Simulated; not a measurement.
Computed results, one entry a study.

### Electron–phonon scattering in GaCuW in the AlB2 type

It takes space group P-6m2 (No. 187, hexagonal). The conventional cell has a = 4.230 Å, b = 4.230 Å, c = 2.760 Å, α = 90.00°, β = 90.00°, γ = 120.00°. W has 2 W at 2.76 Å and 6 Ga at 2.81 Å and 6 Cu at 2.81 Å nearest. Nearest to Ga lie 3 Cu at 2.44 Å and 2 Ga at 2.76 Å and 6 W at 2.81 Å. Nearest to Cu lie 3 Ga at 2.44 Å and 2 Cu at 2.76 Å and 6 W at 2.81 Å. Farther neighbours are not listed.

```xyz
3
Lattice="4.2302 0.0000 0.0000 -2.1151 3.6635 0.0000 0.0000 0.0000 2.7598" Properties=species:S:1:pos:R:3 pbc="T T T"
W     0.0000    0.0000    0.0000
Ga    0.0000    2.4423    1.3799
Cu    2.1151    1.2212    1.3799
```

```yaml
method: DFT PBE, scalar-relativistic, plane waves, PAW; PAW set soft_1
program: unnamed code
settings_of_one_run: cutoff 420 eV, 9×9×9 k-mesh, Methfessel-Paxton occupations, smearing width 0.2 eV, 12×12×16 scattering mesh, 3×3×3 q-mesh, PAW set soft 1
cost: 9 runs, 32 min in all on 4 threads of Arm Neoverse V2, shared host (the runs of this entry)
notes: The structure was built from a prototype and need not be the compound’s stable phase. The program’s warnings: phonon interpolation lacks quadrupole term. No spin–orbit coupling, which matters for W. The structure is a hand-built model. By the run’s own test, which takes the component that moves most, the resistivity at 300 K moves by 9 % between its two finest scattering meshes, so it is not converged. In the run quoted no mode is imaginary at the wavevectors of the 3×3×3 mesh; wavevectors off that mesh are interpolated. Only scattering by harmonic phonons counts; impurities, grain boundaries and thermal expansion are left out. The structure was built by hand as an ordered model, and its stability against other phases was not tested.
run: PBE, q 3×3×3, k 9×9×9, scattering 12×12×16
coupling_constant_lambda: 0.414
log_mean_phonon_energy_omega_log: 13.7 meV
states_at_the_fermi_level: 1.13 states/eV/spin/cell
resistivity_at_300_k: 35.2, 35.2, 16.6 μΩ cm (xx, yy, zz)
drude_plasma_energy: 3.88, 3.88, 5.52 eV (xx, yy, zz)
resistivity_times_mean_free_path: 12.7, 12.7, 7.45 × 10⁻¹⁶ Ω m² (xx, yy, zz)
hall_coefficient_at_300_k: -8.3, -8.3, -2.2 (field along x, y, z) × 10⁻¹¹ m³/C
change_between_its_two_finest_scattering_meshes: λ 8 %, resistivity at 300 K 9 %
time_of_that_run: 12 min
```

On the last rung that gave a resistivity at the base settings (q 3×3×3, k 9×9×9, scattering 12×12×16), GaCuW in the AlB2 type has λ = 0.41 and a phonon-limited resistivity of 29.0 μΩ cm at 300 K.

[Logs are printed without paths, hosts, clocks, repeated set-up lines and the standing remarks that a program may print on its own settings, such as how far it seeks lower states.]

[Hosts, paths, dates, database ids (printed as entryN), source tags and the programs' standing remarks are cut or masked in the printed files.]
